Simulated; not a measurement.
## Al(100) / 5.0 Å vacuum / Al(100): how fine must the k-mesh be?: cost of one run

unnamed code; plane-wave DFT, PBE, PAW files; density and current solved under bias between two reservoirs (Landauer), atoms on ideal sites. The cell holds 24 atoms.

The input, input.yaml:

```yaml
crystal:
  lattice:
    - [2.862347037, 0.0, 0.0]
    - [0.0, 2.862347037, 0.0]
    - [0.0, 0.0, 63.52767]
  atoms:
    - { symbol: Al, position: [0.0, 0.0, 0.1101882062] }
    - { symbol: Al, position: [0.5, 0.5, 0.1420481028] }
    - { symbol: Al, position: [0.0, 0.0, 0.1739079995] }
[... 15 atom lines left out ...]
    - { symbol: Al, position: [0.5, 0.5, 0.7305123106] }
    - { symbol: Al, position: [0.0, 0.0, 0.7623722073] }
    - { symbol: Al, position: [0.5, 0.5, 0.7942321039] }
    - { symbol: Al, position: [0.0, 0.0, 0.8260920005] }
    - { symbol: Al, position: [0.5, 0.5, 0.8579518972] }
    - { symbol: Al, position: [0.0, 0.0, 0.8898117938] }
kpoints:
  mp_grid: { grid: [7, 7, 1] }
hamiltonian:
  xc: pbe
scf:
  occupations: { method: fermi_dirac, width: 0.1 }
  max_iter: 80
output:
  current_voltage:
    leads: [[5, 7], [17, 19]]
    bias: [0.5]
    kmesh: [18, 18]
    de: 0.036
    electrode_ends: [11, 12]
  write_potential: true
  write_density: true
  volumetric_format: npy
```

Launch:

```
> dft run input.yaml --threads 8 --pin off --max-ram 14336MiB --backend cpu --events-out ev --progress --plain --runs-dir out
```

The cutoff in use is 420 eV. For reference, a run of the same kind (24 atoms, 6 k-points, 60 bands and 10,169 plane waves; 8 SCF cycles) took 44 s and 2.2 GiB on the same hardware.

What time and memory should one allow on 8 threads of Arm Neoverse V1, shared host?

A cutoff of 420 eV is a sphere of radius 10.5 Å⁻¹, so a cell of 520 Å³ holds about V·G³/6π² = 10,172 plane waves. At two electrons a band, the 72 electrons need 36 bands, and 24 more are carried. Symmetry cuts the 7×7×1 mesh from 49 to 10 points. The run has 10 k-points, 60 bands and 10,169 plane waves. Taking the work of a cycle as k-points × spins × bands × plane waves, that is 1.7 times the reference, or 73 s at the reference's 8 cycles. The run needed 7 SCF cycles, which makes it about 64 s. One copy of the wavefunctions takes 0.091 GiB at 16 bytes a coefficient, against 0.055 GiB in the reference; grids, projectors and work arrays come on top. Measured: about 1.8 min, with a peak of 3 GiB. The run took longer than this simple count says.

[Logs are printed without paths, hosts, clocks, repeated set-up lines and the standing remarks that a program may print on its own settings, such as how far it seeks lower states.]

[Hosts, paths, dates, database ids (printed as entryN), source tags and the programs' standing remarks are cut or masked in the printed files.]
